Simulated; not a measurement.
# Stretching the linear Rb chain, part 2 of 3

Aim: how do moment and conductance of the linear Rb chain follow its length?

DFT PBE, plane waves, PAW; relaxation of a chain's period (the session's first sound run).

So far. Step 2 (Relaxing the period): The cell's length comes to 4.518 Å with no moment.

**3. The chain at a fixed length, period over the relaxed period 0.88, k-mesh 1×1×21**

This step: DFT PBE, plane waves, PAW; channels and complex bands of a perfect chain.

The period is set to 0.88 times the relaxed one: shorter bonds widen the bands.

The cell differs from the one that the last finished run ended in (c 4.518 → 3.976 Å).

File input.yaml:

```yaml
crystal:
  lattice:
    - [12.0, 0.0, 0.0]
    - [0.0, 12.0, 0.0]
    - [0.0, 0.0, 3.976072228]
  atoms:
    - { symbol: Rb, position: [0.5, 0.5, 0.0], spin: 0.5 }
magnetization:
  spin_polarized: true
kpoints:
  mp_grid: { grid: [1, 1, 21] }
scf:
  occupations: { method: fermi_dirac, width: 0.05 }
hamiltonian:
  xc: pbe
output:
  transmission:
    e_range: [-2, 2]
    de: 0.035
    kmesh: [1, 1]
    reduced_basis: true
    leads: [[0, 0]]
  stress: true
```

The run is started by

```
$ dft run input.yaml --threads 8 --pin off --max-ram 16384MiB --backend cpu --events-out ev --progress --plain --runs-dir out
```

Numbers of over 12 decimals in the logs are rounded to 6 here.

The program printed:

```text
[...]
Crystal: 1 atoms, lattice volume = 572.554 Å³
Basis set: ecut = 420 eV, 11221 PW (Γ)
Bands: 9, of which v1, the nominal top of the filled ones, is band 5 counted from 1 (4 counted from 0)
Symmetry: 16 space group operations
[...]
k-points: 11 of 21
[...]
Starting moments: Σ|m| = 0.5 μB on 1 of 1 site
[...]
SCF iter  12: F=-3266.886813 eV  HF=-3266.886813 eV  |F-HF|=3.37e-11  |Δ(HF+E_count)|=   1.15e-8  Δρ=2.66e-8 (↑2.47e-8 ↓2.66e-8)  dr2=1.65e-12  dr2_m=3.20e-12  M=-0.000 μB ∫|m|=0.000 μB  ethr=1.00e-12  ⟨swp⟩=3.5  Hψ=436  notcnv=0
SCF 1 converged in 12 iterations: F = -3266.886813 eV  dr2 = 1.65e-12
[...]
transmission: 10 of 60 steps passed
transmission: 15 of 60 steps passed
[...]
transmission: 60 of 60 steps passed
SCF converged after 12 iterations
Magnetization: -0.0000 μB (4.5000 up, 4.5000 down)
Absolute magnetization: 0.0000 μB (∫|ρ↑−ρ↓|, with the PAW one-centre terms)
[...]
Per-site moments (μB) at R_I (Å): [(3.530299347894604e-7, 1.640130)]
Free energy (F): -3266.886813 eV
[...]
Internal energy: -3266.880799 eV  (E = F + TS)
E sigma→0 (E₀):  -3266.883806 eV
Entropy (-TS):   -0.006014 eV (-6.014 meV/atom)
Fermi energy:    -1.578308 eV
[...]
--- Stress (GPa, compression-positive) ---
       -0.013099       0.000000       0.000000
        0.000000      -0.013099       0.000000
        0.000000       0.000000       0.272005
  P = ⅓ Tr σ = 0.0819 GPa (0.819 kbar)
--- Band table (eV; the first three rows and the last of 22) ---
[...]
--- Transmission ---
  basis      : 1265 plane waves across, 5 finite elements along
  points     : 1, standing for a mesh of 1 x 1
  filling    : by the input's occupations and mesh, since the crystals that have channels conduct as metals do. If one of these is a semiconductor, that mesh has misplaced its level
  energies   : 115 from -2.000000 to 1.990000 eV about the Fermi level, 0.035000 eV apart; the leads are filled to 0.000000 eV, and channels, transmission and decay are at -0.005000 eV
  crystal 0  : Rb1, at the sites [0, 0], period 3.9761 Å: whole cells are its period
    offset         : up to 0.0000 Å between an atom of the period and one for which it stands
    filled         : 17.1 meV under the level at which it is neutral
    channels       : 1.000000e0 up, 1.000000e0 down
    conductance    : 5.3806e13 S/m² at 300 K; may be off by some 0.0 % by where its bands' edges are placed, 0.0 % from the distance to neutral
```

Wall time 54 s (8 threads of Arm Neoverse V2, shared host); peak memory 1.2 GiB.

In the SCF lines HF is the Harris–Foulkes energy and dr2 the Hartree energy of the density residual, in eV; the loop may stop once dr2 is under the threshold and the program's other checks hold. Hψ counts applications of the Hamiltonian.

This step gave:

```
energy at zero smearing                                   : -3266.8838 eV
channels at the energy nearest the Fermi level, spin up   : 1
channels at the energy nearest the Fermi level, spin down : 1
conductance of the lead as this run defines it            : 1.0000 G₀
band gap                                                  : 0 eV
```

Table of open channels of the lead by energy, zero at the Fermi level:

```
energy (eV)  spin up  spin down
      -2.00        0          0
      -1.90        0          0
      -1.79        0          0
      -1.69        0          0
      -1.58        0          0
      -1.48        0          0
      -1.37        0          0
      -1.23        0          0
      -1.12        0          0
      -1.02        0          0
      -0.92        0          0
      -0.81        0          0
      -0.70        1          1
      -0.60        1          1
      -0.49        1          1
      -0.39        1          1
      -0.28        1          1
      -0.18        1          1
      -0.07        1          1
      -0.01        1          1
       0.07        1          1
       0.17        1          1
       0.28        1          1
       0.38        1          1
       0.48        1          1
       0.59        1          1
       0.69        1          1
       0.80        1          1
       0.91        1          1
       1.01        1          1
       1.11        1          1
       1.22        3          3
       1.36        3          3
       1.47        3          3
       1.57        3          3
       1.68        4          4
       1.78        5          5
       1.89        3          3
       1.99        3          3
```

At the computed energy nearest the Fermi level there are 1 spin-up and 1 spin-down channels, and the thermal average gives 1.000 G₀.

**4. At a set period, period over the relaxed period 0.92, k-mesh 1×1×20**

The period is set to 0.92 times the relaxed one: shorter bonds widen the bands.

The cell differs from the one that the last finished run ended in (c 3.976 → 4.157 Å).

input.yaml, as its differences from that of step 3:

```diff
@@ -4,3 +4,3 @@
     - [0.0, 12.0, 0.0]
-    - [0.0, 0.0, 3.976072228]
+    - [0.0, 0.0, 4.1568027839]
   atoms:
@@ -10,3 +10,3 @@
 kpoints:
-  mp_grid: { grid: [1, 1, 21] }
+  mp_grid: { grid: [1, 1, 20] }
 scf:
```

The program printed:

```text
[...]
Crystal: 1 atoms, lattice volume = 598.580 Å³
Basis set: ecut = 420 eV, 11637 PW (Γ)
Bands: 9, of which v1, the nominal top of the filled ones, is band 5 counted from 1 (4 counted from 0)
Symmetry: 16 space group operations
[...]
k-points: 11 of 20
[...]
Starting moments: Σ|m| = 0.5 μB on 1 of 1 site
[...]
--- Transmission ---
  basis      : 1265 plane waves across, 6 finite elements along
  points     : 1, standing for a mesh of 1 x 1
[...]
crystal 0  : Rb1, at the sites [0, 0], period 4.1568 Å: whole cells are its period
[...]
filled         : 0.1 meV over the level at which it is neutral
    channels       : 1.000000e0 up, 1.000000e0 down
[...]
[key lines of the parts left out:]
SCF converged after 13 iterations
Magnetization: -0.0000 μB (4.5000 up, 4.5000 down)
Free energy (F): -3266.920684 eV
Fermi energy:    -1.613086 eV
P = ⅓ Tr σ = 0.0442 GPa (0.442 kbar)
```

It took 71 s on 8 threads; peak memory 1.4 GiB.

At the computed energy nearest the Fermi level there are 1 spin-up and 1 spin-down channels, and the thermal average gives 1.000 G₀.

**5. The chain at a fixed length, period over the relaxed period 0.96, k-mesh 1×1×19**

The period is set to 0.96 times the relaxed one: shorter bonds widen the bands.

The cell differs from the one that the last finished run ended in (c 4.157 → 4.338 Å).

input.yaml, as its differences from that of step 4:

```diff
@@ -4,3 +4,3 @@
     - [0.0, 12.0, 0.0]
-    - [0.0, 0.0, 4.1568027839]
+    - [0.0, 0.0, 4.3375333397]
   atoms:
@@ -10,3 +10,3 @@
 kpoints:
-  mp_grid: { grid: [1, 1, 20] }
+  mp_grid: { grid: [1, 1, 19] }
 scf:
```

The program printed:

```text
[...]
Crystal: 1 atoms, lattice volume = 624.605 Å³
Basis set: ecut = 420 eV, 12255 PW (Γ)
Bands: 9, of which v1, the nominal top of the filled ones, is band 5 counted from 1 (4 counted from 0)
Symmetry: 16 space group operations
[...]
k-points: 10 of 19
[...]
Starting moments: Σ|m| = 0.5 μB on 1 of 1 site
[...]
--- Transmission ---
  basis      : 1265 plane waves across, 6 finite elements along
  points     : 1, standing for a mesh of 1 x 1
[...]
crystal 0  : Rb1, at the sites [0, 0], period 4.3375 Å: whole cells are its period
[...]
filled         : 16.1 meV over the level at which it is neutral
    channels       : 1.000000e0 up, 1.000000e0 down
[...]
[key lines of the parts left out:]
SCF converged after 12 iterations
Magnetization: -0.0000 μB (4.5000 up, 4.5000 down)
Free energy (F): -3266.939093 eV
Fermi energy:    -1.641646 eV
P = ⅓ Tr σ = 0.0149 GPa (0.149 kbar)
```

The job ended after 65 s (8 threads; peak memory 1.4 GiB; 6.2 min of CPU time).

At the computed energy nearest the Fermi level there are 1 spin-up and 1 spin-down channels, and the thermal average gives 1.000 G₀.

**6. The chain at a fixed length, period over the relaxed period 1, k-mesh 1×1×18**

The period is set to 1.0 times the relaxed one, as the point of reference.

input.yaml, as its differences from that of step 5:

```diff
@@ -4,3 +4,3 @@
     - [0.0, 12.0, 0.0]
-    - [0.0, 0.0, 4.3375333397]
+    - [0.0, 0.0, 4.5182638955]
   atoms:
@@ -10,3 +10,3 @@
 kpoints:
-  mp_grid: { grid: [1, 1, 19] }
+  mp_grid: { grid: [1, 1, 18] }
 scf:
```

The program printed:

```text
[...]
Crystal: 1 atoms, lattice volume = 650.630 Å³
Basis set: ecut = 420 eV, 12767 PW (Γ)
Bands: 9, of which v1, the nominal top of the filled ones, is band 5 counted from 1 (4 counted from 0)
Symmetry: 16 space group operations
[...]
k-points: 10 of 18
[...]
Starting moments: Σ|m| = 0.5 μB on 1 of 1 site
[...]
--- Transmission ---
  basis      : 1265 plane waves across, 6 finite elements along
  points     : 1, standing for a mesh of 1 x 1
[...]
crystal 0  : Rb1, at the sites [0, 0], period 4.5183 Å: whole cells are its period
[...]
filled         : 5.3 meV over the level at which it is neutral
    channels       : 1.000000e0 up, 1.000000e0 down
[...]
[key lines of the parts left out:]
SCF converged after 11 iterations
Magnetization: 0.0000 μB (4.5000 up, 4.5000 down)
Free energy (F): -3266.945302 eV
Fermi energy:    -1.690099 eV
P = ⅓ Tr σ = -0.0077 GPa (-0.077 kbar)
```

Elapsed: 62 s, on 8 threads; peak memory 1.3 GiB; 6 min of CPU time.

At the computed energy nearest the Fermi level there are 1 spin-up and 1 spin-down channels, and the thermal average gives 1.000 G₀.

**7. At a set period, period over the relaxed period 1.04, k-mesh 1×1×18**

The period is set to 1.04 times the relaxed one: longer bonds narrow the bands.

The cell differs from the one that the last finished run ended in (c 4.518 → 4.699 Å).

input.yaml, as its differences from that of step 6:

```diff
@@ -4,3 +4,3 @@
     - [0.0, 12.0, 0.0]
-    - [0.0, 0.0, 4.5182638955]
+    - [0.0, 0.0, 4.6989944513]
   atoms:
```

The program printed:

```text
[...]
Crystal: 1 atoms, lattice volume = 676.655 Å³
Basis set: ecut = 420 eV, 13215 PW (Γ)
Bands: 9, of which v1, the nominal top of the filled ones, is band 5 counted from 1 (4 counted from 0)
Symmetry: 16 space group operations
[...]
k-points: 10 of 18
[...]
Starting moments: Σ|m| = 0.5 μB on 1 of 1 site
[...]
--- Transmission ---
  basis      : 1265 plane waves across, 6 finite elements along
  points     : 1, standing for a mesh of 1 x 1
[...]
crystal 0  : Rb1, at the sites [0, 0], period 4.6990 Å: whole cells are its period
[...]
filled         : 5.1 meV over the level at which it is neutral
    channels       : 1.000000e0 up, 1.000000e0 down
[...]
[key lines of the parts left out:]
SCF converged after 12 iterations
Magnetization: -0.0000 μB (4.5000 up, 4.5000 down)
Free energy (F): -3266.941213 eV
Fermi energy:    -1.722259 eV
P = ⅓ Tr σ = -0.0244 GPa (-0.244 kbar)
```

Elapsed: 62 s, on 8 threads; peak memory 1.3 GiB; 5.8 min of CPU time.

At the computed energy nearest the Fermi level there are 1 spin-up and 1 spin-down channels, and the thermal average gives 1.000 G₀. The change of length costs 0.005 eV a cell and leaves no moment.

**8. At a set period, period over the relaxed period 1.08, k-mesh 1×1×17**

The period is set to 1.08 times the relaxed one: longer bonds narrow the bands.

The cell differs from the one that the last finished run ended in (c 4.699 → 4.880 Å).

input.yaml, as its differences from that of step 7:

```diff
@@ -4,3 +4,3 @@
     - [0.0, 12.0, 0.0]
-    - [0.0, 0.0, 4.6989944513]
+    - [0.0, 0.0, 4.8797250071]
   atoms:
@@ -10,3 +10,3 @@
 kpoints:
-  mp_grid: { grid: [1, 1, 18] }
+  mp_grid: { grid: [1, 1, 17] }
 scf:
```

The program printed:

```text
[...]
Crystal: 1 atoms, lattice volume = 702.680 Å³
Basis set: ecut = 420 eV, 13753 PW (Γ)
Bands: 9, of which v1, the nominal top of the filled ones, is band 5 counted from 1 (4 counted from 0)
Symmetry: 16 space group operations
[...]
k-points: 9 of 17
[...]
Starting moments: Σ|m| = 0.5 μB on 1 of 1 site
[...]
--- Transmission ---
  basis      : 1265 plane waves across, 7 finite elements along
  points     : 1, standing for a mesh of 1 x 1
[...]
crystal 0  : Rb1, at the sites [0, 0], period 4.8797 Å: whole cells are its period
[...]
filled         : 5.6 meV under the level at which it is neutral
    channels       : 1.000000e0 up, 1.000000e0 down
[...]
[key lines of the parts left out:]
SCF converged after 12 iterations
Magnetization: -0.0000 μB (4.5000 up, 4.5000 down)
Free energy (F): -3266.929902 eV
Fermi energy:    -1.759792 eV
P = ⅓ Tr σ = -0.0366 GPa (-0.366 kbar)
```

Elapsed: 67 s, on 8 threads; peak memory 1.5 GiB.

At the computed energy nearest the Fermi level there are 1 spin-up and 1 spin-down channels, and the thermal average gives 1.000 G₀. The change of length costs 0.017 eV a cell and leaves no moment.

**9. At a set period, period over the relaxed period 1.13, k-mesh 1×1×16**

The period is set to 1.13 times the relaxed one: longer bonds narrow the bands.

The cell differs from the one that the last finished run ended in (c 4.880 → 5.106 Å).

input.yaml, as its differences from that of step 8:

```diff
@@ -4,3 +4,3 @@
     - [0.0, 12.0, 0.0]
-    - [0.0, 0.0, 4.8797250071]
+    - [0.0, 0.0, 5.1056382019]
   atoms:
@@ -10,3 +10,3 @@
 kpoints:
-  mp_grid: { grid: [1, 1, 17] }
+  mp_grid: { grid: [1, 1, 16] }
 scf:
```

The program printed:

```text
[...]
Crystal: 1 atoms, lattice volume = 735.212 Å³
Basis set: ecut = 420 eV, 14377 PW (Γ)
Bands: 9, of which v1, the nominal top of the filled ones, is band 5 counted from 1 (4 counted from 0)
Symmetry: 16 space group operations
[...]
k-points: 9 of 16
[...]
Starting moments: Σ|m| = 0.5 μB on 1 of 1 site
[...]
--- Transmission ---
  basis      : 1265 plane waves across, 7 finite elements along
  points     : 1, standing for a mesh of 1 x 1
[...]
crystal 0  : Rb1, at the sites [0, 0], period 5.1056 Å: whole cells are its period
[...]
filled         : 1.3 meV over the level at which it is neutral
    channels       : 1.000000e0 up, 1.000000e0 down
[...]
[key lines of the parts left out:]
SCF converged after 14 iterations
Magnetization: 0.0000 μB (4.5000 up, 4.5000 down)
Free energy (F): -3266.908501 eV
Fermi energy:    -1.779934 eV
P = ⅓ Tr σ = -0.0473 GPa (-0.473 kbar)
```

Elapsed: 69 s, on 8 threads; peak memory 1.5 GiB; 6.8 min of CPU time.

Table of open channels of the lead by energy, zero at the Fermi level:

```
energy (eV)  spin up  spin down
      -2.00        0          0
      -1.90        0          0
      -1.79        0          0
      -1.69        0          0
      -1.58        0          0
      -1.48        0          0
      -1.37        0          0
      -1.23        0          0
      -1.12        0          0
      -1.02        0          0
      -0.92        0          0
      -0.81        0          0
      -0.70        0          0
      -0.60        0          0
      -0.49        0          0
      -0.39        1          1
      -0.28        1          1
      -0.18        1          1
      -0.07        1          1
      -0.01        1          1
       0.07        1          1
       0.17        1          1
       0.28        1          1
       0.38        1          1
       0.48        1          1
       0.59        1          1
       0.69        1          1
       0.80        1          1
       0.91        1          1
       1.01        1          1
       1.11        1          1
       1.22        1          1
       1.36        3          3
       1.47        3          3
       1.57        3          3
       1.68        3          3
       1.78        4          4
       1.89        4          4
       1.99        5          5
```

At the computed energy nearest the Fermi level there are 1 spin-up and 1 spin-down channels, and the thermal average gives 1.000 G₀. The change of length costs 0.039 eV a cell and leaves no moment.

[end of part 2 of 3]

[Logs are printed without paths, hosts, clocks, repeated set-up lines and the standing remarks that a program may print on its own settings, such as how far it seeks lower states.]

[Hosts, paths, dates, database ids (printed as entryN), source tags and the programs' standing remarks are cut or masked in the printed files.]
